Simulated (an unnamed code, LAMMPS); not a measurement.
# Li+ triflate in propylene carbonate and dimethoxyethane at 370 K (166 atoms): cheaper and dearer calculations compared, part 3 of 3

One fixed geometry of Li+ triflate in propylene carbonate and dimethoxyethane at 370 K (166 atoms) is solved on a ladder of settings. A setting counts as converged where the r.m.s. difference of forces stays under 1 % of the r.m.s. force.

unnamed code; Kohn-Sham DFT, PBE+D4, PAW (set soft_2), plane waves.

The cell: 42 C, 30 O, 84 H, 2 S, 6 F and 2 Li. The network of contacts between molecules at the start is that of the classical potential that made the cell. The density was typed from a rule of thumb and may lie off the real one at this temperature. Only the Γ point is sampled in the main run, in a cell whose shortest periodic width is 12 Å.

So far. Step 11 (Support functions high): The refusal is over memory: the job needs 18.01 GiB where 15.50 GiB were allowed.

### Step 12. Cutoff 600 eV

A higher cutoff tests whether the basis of the reference is converged. It goes from 420 to 600 eV.

This step: Kohn-Sham DFT, PBE+D4, PAW (set soft_2), plane waves (unnamed code).

input.yaml reads:

```yaml
crystal:
  lattice:
    - [12.46975, 0.0, 0.0]
    - [0.0, 12.46975, 0.0]
    - [0.0, 0.0, 12.46975]
  atoms:
    [... the 166 atom lines of step 3 ...]
kpoints:
  mp_grid: { grid: [1, 1, 1] }
hamiltonian:
  xc: pbe
  dispersion: d4
scf:
  occupations: { method: fixed }
output:
  forces: true
  stress: true
  populations: true
  dos:
    method: { smearing: { sigma: 0.1 } }
    de: 0.1
    projected: { site_lists: { C: [C], F: [F], H: [H], Li: [Li], O: [O] } }
  eigenvalues: true
basis:
  ecutwfc: "600 eV"
```

The run is started by

```sh
> dft run input.yaml --threads 8 --pin off --max-ram 15872MiB --backend cpu --events-out ev --progress --plain --runs-dir out
```

Numbers of over 12 decimals in the logs are rounded to 6 here.

Output:

```text
[...]
Crystal: 166 atoms, lattice volume = 1938.980 Å³
Basis set: ecut = 600 eV, 64589 PW (Γ), exchange–correlation on 200×200×200 points (8 copies of the dense FFT grid, shifted against one another)
Bands: 412, of which v1, the nominal top of the filled ones, is band 246 counted from 1 (245 counted from 0)
Symmetry: 1 space group operations
[...]
k-points: 1
[...]
SCF iter   1: F=—  HF=-35952.778770 eV  |F-HF|=—  |Δ(HF+E_count)|=         —  Δρ=5.66e-3  dr2=7.17e-1  ethr=1.77e-3  ⟨swp⟩=4.0  Hψ=1538  notcnv=0  defer=164
[...]
SCF iter   9: F=—  HF=-35952.628783 eV  |F-HF|=—  |Δ(HF+E_count)|=   1.43e-6  Δρ=5.44e-6  dr2=5.52e-7  ethr=1.27e-9  ⟨swp⟩=2.0  Hψ=484  notcnv=0  defer=164
SCF iter  10: F=-35952.628783 eV  HF=-35952.628783 eV  |F-HF|=6.05e-8  |Δ(HF+E_count)|=   7.25e-8  Δρ=2.25e-6  dr2=9.75e-8  ethr=2.03e-11  ⟨swp⟩=18.0  Hψ=3135  notcnv=0
SCF 1 converged in 10 iterations: F = -35952.628783 eV  dr2 = 9.75e-8
[...]
SCF converged after 10 iterations
Free energy (F): -35952.628783 eV
[...]
Internal energy: -35952.628783 eV  (E = F + TS)
E sigma→0 (E₀):  -35952.628783 eV
Fermi energy:    -0.931671 eV
[...]
Σ components = -35952.628783   (vs F -35952.628783, Δ=0.00e0)
--- Forces (eV/Å), atoms counted from 1 ---
  atom   1  C     -1.25914599    -0.01746101     2.31868390
  atom   2  O      0.14942052     0.26158683    -0.20835964
  atom   3  C     -0.71708899    -1.39851749     1.28043849
  atom   4  C     -1.24588911    -0.28902740     0.71251658
[...]
atom 166  Li    -0.79407462    -0.64143222    -0.48228882
  max |Σ_I F_I| component: 2.43e-4 eV/Å
--- Stress (GPa, compression-positive) ---
        1.384940       0.100366       0.608660
        0.100366       0.883514       0.135676
        0.608660       0.135675       1.560425
  P = ⅓ Tr σ = 1.2763 GPa (12.763 kbar)
--- Band table (eV) ---
[...]
--- Löwdin populations: 166 sites ---
  site symbol       q [e]
     0      C      4.2607
     1      O      6.3427
     2      C      4.0611
[...]
165     Li      2.2239
  spilling = 0.014152 (of n_electrons = 492.000000)
```

Wall time 33 s (8 threads of AMD EPYC 7R43, shared host); peak memory 4.1 GiB; 3.9 min of CPU time.

Forces differ from the reference by 4.8 meV/Å r.m.s., 0.44 % of their size, within a tolerance of 1 %; the energy by -3.4 meV/atom and the pressure by -0.024 GPa.

Runs without a result: support functions high (refused); support functions high (refused).

### Step 13. What each setting buys

Differences are against the plane-wave reference (Kohn-Sham DFT, PBE+D4, PAW (set soft_2), plane waves), whose r.m.s. force component is 1.09 eV/Å. Energies are set beside the reference only for runs with its functional, potentials and electron count. The program adds a Pulay correction for the finite basis to its stress, so pressure follows the cutoff otherwise than in a code without one. Times are for 8 threads of AMD EPYC 7R43, shared host. The reference's time includes grids, which some other runs skip.

```
                           run  Δ force, r.m.s. (meV/Å)  share of r.m.s. force (%)  Δ energy (meV/atom)  Δ pressure (GPa)  Δ gap (eV)  cycles     time  host memory (GiB)
                     reference                        -                          -                    -                 -           -      10     27 s                2.7
                  k-mesh 2×2×2                    0.387                     0.0357                0.105           -8.0e-4     -0.0075      10  3.2 min                 12
                dispersion off                     6.52                      0.601                    -             0.560           0      10     21 s                2.7
                 cutoff 250 eV                      330                       30.4                  635              2.16      0.0329      11     13 s                1.5
functional LDA (no dispersion)                      311                       28.6                    -             -2.22      -0.170      11     23 s                2.5
  own harder PAW set (1050 eV)                     11.1                       1.03                    -            0.0254      0.0035      17  2.3 min                9.6
 functional r2SCAN+D4 (500 eV)                      187                       17.3                    -             -1.81       0.561      11     49 s                5.6
                 cutoff 600 eV                     4.80                      0.443                -3.41           -0.0237      2.0e-4      10     33 s                4.1
```

### Step 14. The reference in detail

The comparisons rest on this run, so its electronic structure is set out here.

Neighbours are counted within 1.34 Å (H-C), 1.82 Å (C-C), 1.73 Å (C-O), 1.62 Å (C-F), 2.21 Å (C-S), 2.33 Å (O-Li), 1.88 Å (O-S).

Length of the force by element and coordination:

```
element  coordination  atoms  mean length of the force (eV/Å)  spread   least  most
      C           all     42                             2.38    1.03   0.847  5.34
      C             3      4                             2.64    1.07    1.19  4.10
      C             4     38                             2.35    1.02   0.847  5.34
      F           all      6                            0.910   0.380   0.347  1.55
      H           all     84                             1.17   0.719  0.0892  3.53
     Li           all      2                            0.681   0.448   0.233  1.13
      O           all     30                             1.74   0.951   0.365  4.29
      O             1      6                             1.25   0.401   0.655  1.79
      O             2     20                             1.85    1.09   0.365  4.29
      O             3      4                             1.94   0.412    1.47  2.55
      S           all      2                             3.23   0.545    2.69  3.78
```

Löwdin charges by element and coordination (they lack the spilled electrons, 0.042 e an atom on average):

```
element  coordination  atoms  mean charge (e)  spread   least    most
      C           all     42          -0.0266   0.325  -0.497   0.726
      C             3      4            0.716  0.0089   0.702   0.726
      C             4     38           -0.105   0.230  -0.497   0.642
      F           all      6           -0.227  0.0079  -0.242  -0.218
      H           all     84             0.19  0.0205   0.142   0.233
     Li           all      2            0.767  0.0094   0.757   0.776
      O           all     30           -0.423   0.191  -0.825  -0.230
      O             1      6           -0.658    0.17  -0.788  -0.412
      O             2     20           -0.365   0.159  -0.825  -0.230
      O             3      4           -0.360  0.0143  -0.384  -0.348
      S           all      2             2.32  0.0303    2.29    2.35
```

States in the cell by windows of 1 eV, zero at the Fermi level; the larger projections on atomic orbitals stand beside the total:

```
from (eV)  to (eV)  total   O p   C p   H s   F p  C s
      -14      -13   10.0   1.6   0.9   1.8   0.0  5.3
      -13      -12    9.0   1.0   0.8   1.1   1.3  3.3
      -12      -11   19.8   3.5   2.0   5.0   0.0  8.4
      -11      -10   20.1   3.6   4.0   4.5   0.4  5.4
      -10       -9   20.2   3.8   5.3   2.5   2.5  2.8
       -9       -8   10.1   0.6   2.2   1.1   4.2  1.0
       -8       -7   23.5   7.5   9.2   3.0   0.6  0.6
       -7       -6   40.4  11.5  19.0   6.6   0.4  1.0
       -6       -5   56.0  17.5  17.6   7.1   8.6  0.6
       -5       -4   48.4  10.7  17.4   7.8  10.0  0.4
       -4       -3   44.5  10.2  19.7  10.2   2.9  0.3
       -3       -2   36.7  17.1  10.8   6.6   0.2  0.2
       -2       -1   42.3  30.0   5.4   4.0   0.8  0.4
       -1        0   23.3  17.1   2.0   3.8   0.0  0.1
        0        1    4.4   3.4   0.3   0.7   0.0  0.0
        1        3    0.0   0.0   0.0   0.0   0.0  0.0
        3        4    0.4   0.2   0.2   0.0   0.0  0.0
        4        5    9.3   2.0   3.0   1.6   0.0  0.8
```

With fixed occupations the program's Fermi level is the highest filled level; weight inside the gap is the broadening of levels at its edges.

Between -26 and -14 eV lie 75 more states.

Not all projections were asked for or kept, so they needn't add up to the total.

The levels nearest the highest filled one (over half full), pooled over k-points and spins:

```
level less the highest filled one (eV)  occupation
                                -0.270           2
                                -0.155           2
                                -0.084           2
                               -0.0347           2
                               -0.0083           2
                                     0           2
                                  4.05           0
                                  4.50           0
                                  4.73           0
                                  4.86           0
                                  5.00           0
                                  5.01           0
```

Valence density in the ac plane at fractional y = 0.234, with atoms of O and H and C and Li within 0.2 Å of it. It is the smooth field of the valence electrons, not physical close to the nuclei.

Ten steps, logarithmic in the rise over the least value, from '0' (0.0 e/Å³) to '9' (6.6 e/Å³), each cell a mean:
```
00000012221000000011210013677776310
00000000000000000124532113455555310
00000000000000000135542111232221100
00012332110000000133321011221100000
00124555442100001222210012332111000
00135777764100000121100011221122110
00124666553100000000000000001133321
01246764211000000000000000000134431
54347764200000000000000000000122222
99534542100100011221000000000001115
77311111011111234432000000000000003
11100000001122356642000000000000000
11100000001112356642000000000000000
01000000012222234321000000000000000
00000000012332111110000000000000000
11110000012221000000011110000000000
22321000000110000011234432000000001
12321000000110001244456653100000000
11110000001111112589876764200000000
00000134322333223689865543100000000
00000256644677522467642221111000000
00000246766899731122210001133210000
00000136776788521000000001355421000
00000135654333210000000013566643200
```
Columns run along a (12.5 Å), rows up along c (12.5 Å). Atoms in or near the plane, at fractional coordinates: O at (0.36, 0.09), O at (0.55, 0.19), H at (0.20, 0.14), H at (0.57, 0.91), C at (0.18, 0.76), H at (0.26, 0.76), C at (0.80, 0.98), H at (0.88, 0.96), Li at (0.02, 0.59).

Electrostatic potential energy in the ac plane at fractional y = 0.234, with atoms of O and H and C and Li within 0.2 Å of it. With pseudopotentials it is smooth inside the atoms' cores, unlike the true potential.

Ten even steps from '0' (-37 eV) to '9' (6 eV), each cell a mean:
```
99999999999999999999999998400122799
99999999999999999996379999744665899
99999999999999999996379999988999999
99999888999999999998899999999999999
99998535788999999999999999999999999
99986000306899999999999999999999999
99987313668999999999999999999999999
88986368999999999999999999999999999
55784259999999999999999999999999987
11588899999999999999999999999999984
34689999999999988899999999999999986
88999999999999874689999999999999998
99999999999999875689999999999999999
99999999999999998899999999999999999
99999999999999999999999999999999999
99999999999999999999999999999999999
99999999999999999999988889999999999
99999999999999999998852258999999999
99999999999999999721220038999999999
99999987899999999600055579999999999
99999841578534799865789999999999999
99999974113000499999999999988899999
99999985003423799999999999975799999
99999997668999999999999999721488999
```
Columns run along a (12.5 Å; values clipped at the 3rd and 97th percentile), rows up along c (12.5 Å). Atoms in or near the plane, at fractional coordinates: O at (0.36, 0.09), O at (0.55, 0.19), H at (0.20, 0.14), H at (0.57, 0.91), C at (0.18, 0.76), H at (0.26, 0.76), C at (0.80, 0.98), H at (0.88, 0.96), Li at (0.02, 0.59).

Mean Löwdin charges: C -0.03, F -0.23, H +0.19, Li +0.77, O -0.42, S +2.32 e (they miss 1.4 % of the electrons, so they add up to more than the cell's charge).

### Step 15. Distances and neighbours

Bonds and neighbours are counted at the geometry of the runs.

Density 1.08 g/cm³, 11.68 Å³ an atom.

Pair distribution functions g(r), in bins of 0.2 Å:

```
r (Å)  total   H-H   H-C   H-O   H-F  H-Li   H-S
 1.00   2.37  0.00  9.25  0.00  0.00  0.00  0.00
 1.20   1.71  0.00  6.10  0.00  0.00  0.00  0.00
 1.40   1.57  0.00  0.00  0.00  0.00  0.00  0.00
 1.60   0.47  0.91  0.00  0.00  0.00  0.00  0.00
 1.80   0.93  3.45  0.00  0.00  0.00  0.00  0.00
 2.00   0.99  0.22  0.57  3.67  0.37  0.00  0.00
 2.20   1.31  0.68  1.83  1.54  0.62  0.00  0.00
 2.40   0.82  1.21  0.37  0.36  1.06  0.00  0.00
 2.60   1.05  1.17  1.33  1.19  0.45  0.00  0.00
 2.80   0.76  1.00  0.62  1.06  0.60  0.00  0.00
 3.00   0.67  1.07  0.49  0.58  0.34  2.09  0.50
 3.20   0.75  0.85  0.87  0.87  0.75  1.33  0.00
 3.40   0.79  0.79  0.93  0.77  0.80  1.21  0.40
 3.60   0.97  1.23  0.93  0.70  1.19  1.73  0.73
 3.80   0.99  0.98  1.18  0.83  0.72  2.60  0.62
 4.00   0.91  0.80  1.06  0.67  0.86  0.57  1.77
 4.20   0.95  0.96  0.94  1.02  1.06  0.52  1.32
 4.40   1.10  1.19  1.04  1.14  1.12  0.25  1.67
 4.60   1.09  1.10  0.96  1.40  0.87  1.31  0.42
 4.80   1.06  1.03  1.04  1.19  0.81  0.39  1.00
 5.00   1.02  0.82  1.06  1.19  0.91  0.73  1.82
 5.20   0.96  0.94  0.91  0.83  1.64  0.50  1.02
 5.40   1.02  1.01  1.03  1.02  0.84  0.81  1.26
 5.60   1.11  0.95  1.09  1.09  1.36  1.33  1.60
 5.80   1.06  1.00  1.10  0.96  0.78  1.90  1.22
 6.00   1.02  1.00  0.93  0.97  0.98  1.41  2.04
```

Bonds by pair of elements; cutoffs follow the first minimum of g(r), held within bounds set by covalent radii, and pairs that aren't listed don't count as bonded:

```
pair A-B  cutoff (Å)  bonds  mean length (Å)  spread (Å)  shortest (Å)  B about A  A about B
     H-C        1.34     84             1.10       0.036          1.02          1          2
     C-C        1.82     14             1.52       0.046          1.44      0.667      0.667
     C-O        1.73     44             1.39       0.065          1.21       1.05       1.47
     C-F        1.62      6             1.37       0.016          1.35      0.143          1
     C-S        2.21      2             1.83       0.026          1.80      0.048          1
    O-Li        2.33      8             2.00       0.071          1.84      0.267          4
     O-S        1.88      6             1.46       0.019          1.44        0.2          3
```

How many atoms have how many bonded neighbours:

```
element  mean   1   2  3   4
      C  3.90   0   0  4  38
      F     1   6   0  0   0
      H     1  84   0  0   0
     Li     4   0   0  0   2
      O  1.93   6  20  4   0
      S     4   0   0  0   2
```

Bond angles, per cent of each kind in bins of 5°:

```
angle (°)  H-C-O  H-C-H  C-C-H  C-C-O  C-O-C
    90–95    0.0    3.1    0.0    0.0    0.0
   95–100    1.4    7.8    1.9    4.2    5.0
  100–105   11.1    9.4   11.5   25.0    5.0
  105–110   41.7   39.1   23.1   29.2   55.0
  110–115   33.3   34.4   46.2   33.3   35.0
  115–120   12.5    4.7   13.5    8.3    0.0
  120–125    0.0    1.6    3.9    0.0    0.0
```

Bond angles (no mean is given where the spread exceeds 20°):

```
angle  count  mean (°)  spread (°)
H-C-O     72       110         4.4
H-C-H     64       108         5.7
C-C-H     52       111           5
C-C-O     24       108         5.5
C-O-C     20       109         3.6
```

Bond length by coordination (bonds to H left out):

```
element  coordination  atoms  mean bond length (Å)
      C             3      4                  1.31
      C             4     38                  1.47
      O             1      6                  1.38
      O             2     20                  1.46
      O             3      4                  1.61
```

Rings of the network by King's shortest-path rule, up to 12 atoms, one path for each pair of neighbours; H, halogens, alkali and alkaline-earth atoms are left out, and the last column divides by all other atoms, bonded or not:

```
ring size (atoms)  rings  per network atom
                5      4             0.054
```

With the cutoffs above, 90 % of C atoms have 4, all F atoms have 1, all H atoms have 1 and all Li atoms have 4 bonded neighbours. The H-C-O angle averages 110° with a spread of 4°. All rings counted have 5 atoms.

A closer look about O149, picked at random: 8 atoms, nearest first, numbered in the order of the input, with positions taken from that point.

```
atom      x      y      z  distance (Å)  bonds  Löwdin charge (e)     Fx     Fy  Fz (eV/Å)
O149   0.00   0.00   0.00          0.00      1              -0.77  -0.03  -1.24       0.30
S150  -1.03   1.01   0.08          1.44      4               2.35   2.00   1.65      -0.69
O151  -0.93   1.99  -0.99          2.41      1              -0.79  -0.55   0.31      -0.64
O152  -1.12   1.65   1.39          2.43      2              -0.82  -0.68   0.10       1.35
H122   1.75  -0.17   1.89          2.58      1               0.21   0.04   0.54      -0.39
C153  -2.62   0.22  -0.24          2.64      4               0.62  -2.21  -1.69       0.13
 H76   0.35  -1.16  -2.43          2.71      1               0.17  -0.33  -1.17      -0.05
F154  -2.55  -0.59  -1.33          2.94      1              -0.22  -0.01   0.91       0.11
```

The column of bonds counts only the pairs H-C within 1.34 Å, C-C within 1.82 Å, C-O within 1.73 Å, C-F within 1.62 Å, C-S within 2.21 Å, O-Li within 2.33 Å, O-S within 1.88 Å; other neighbours, such as metal atoms beside each other in a compound, aren't counted, and periodic images can show an atom twice.

### Step 16. What came out

```json
{
 "free energy per atom": "-216.5787 eV/atom",
 "pressure": "1.3 GPa",
 "r.m.s. force component": "1.086 eV/Å",
 "gap (highest filled to lowest empty level)": "4.053 eV",
 "wall time of the 8 DFT runs": "8.3 min"
}
```

Tightening the reference moves its forces by 0.44 % with a cutoff of 600 eV and 0.036 % with the k-mesh 2×2×2, within the tolerance. Of the other numerical variants, cutoff 250 eV (30 %) lies over 1 %. Among the changes of functional, dispersion, potentials or spin set against this reference, functional LDA (no dispersion) moves the forces most, by 311 meV/Å r.m.s. (29 %).

The highest filled and lowest empty levels differ by 4.05 eV (at Γ alone); a semilocal functional tends to put such gaps too low. In a disordered cell it changes from sample to sample and from frame to frame. With the cutoffs above, 90 % of C atoms have 4, all F atoms have 1, all H atoms have 1 and all Li atoms have 4 bonded neighbours.

What to keep in mind: The force components of 1.1 eV/Å r.m.s. hold both thermal displacement and the mismatch between the potential that made the cell and DFT, above all in bond lengths inside molecules. The pressure of a single frame lacks the kinetic term.

[Logs are printed without paths, hosts, clocks, repeated set-up lines and the standing remarks that a program may print on its own settings, such as how far it seeks lower states.]

[Hosts, paths, dates, database ids (printed as entryN), source tags and the programs' standing remarks are cut or masked in the printed files.]
